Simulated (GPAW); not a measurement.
# How thick a slab does the inner potential of Cu need?

Question: V₀ needs a vacuum level, so it comes from a slab, whose two surfaces leave a term that should fall as 1/t. What is the thick-slab limit for Cu, normal [001], a = 3.635 Å?

Unrelaxed slabs, PBE, 500 eV, 5×5×1 k-points, Fermi–Dirac width 0.1 eV, 6 Å of vacuum on each side. All densities: GPAW, PBE, all-electron density rebuilt from PAW, static atoms, no spin–orbit coupling; “free” means superposed spherical PBE atoms. Free atoms give 22.22 V at any thickness. Times are on shared hosts.

```csv
atoms,t (Å),x = 10 Å/t,V₀ (V),time
8,7.27,1.3755,20.912,21 s on 4 cores
12,10.90,0.9170,20.831,51 s on 4 cores
20,18.18,0.5502,20.693,3.3 min on 4 cores
24,21.81,0.4585,20.775,8.2 min on 4 cores
```

**Problem.** Fit V₀ against x, predict the slab of 14.54 Å and give the limit x → 0.

Least squares by hand for V₀ = A + B·x, n = 4: Σx = 3.30120, Σy = 83.2110, Σx² = 3.245832, Σxy = 68.7771. B = (nΣxy − ΣxΣy)/(nΣx² − (Σx)²) = 0.1977, A = (Σy − BΣx)/n = 20.6396. Residuals: 0.000, +0.010, -0.055, +0.045 V.

At x = 0.6878 the line gives 20.776 V.

The withheld run gives 20.659 V: the line misses by +0.117 V, on a range of 0.253 V across the series. Its full row: atoms 16, t (Å) 14.54, x = 10 Å/t 0.6878, V₀ (V) 20.659, time 2.5 min on 4 cores.

The limit is A = 20.64 V, -7 % from free atoms. The thinnest slab is 0.27 V from it and the thickest 0.14 V. The points scatter about the line by up to 0.12 V on a range of 0.25 V, so a 1/t law describes them poorly (they aren't monotonic in t), and the limit is uncertain by at least that much; the two thickest slabs differ by 0.08 V. The limit still holds the dipole of these unrelaxed faces.

Measured cost of this study's runs, whether or not they are used above (GPAW, PBE, Cu), all on 4 MPI ranks of Arm Neoverse V2, shared host:

| run | atoms | k-mesh | cutoff | runs | wall time |
| --- | --- | --- | --- | --- | --- |
| SCF and density | 1 | 14×14×14 | 600 eV | 1 | 5 s |
| slab of the crystal | – | 5×5×1 | 500 eV | 5 | 21 s to 8.2 min each |

[Logs are printed without paths, hosts, clocks, repeated set-up lines and the standing remarks that a program may print on its own settings, such as how far it seeks lower states.]
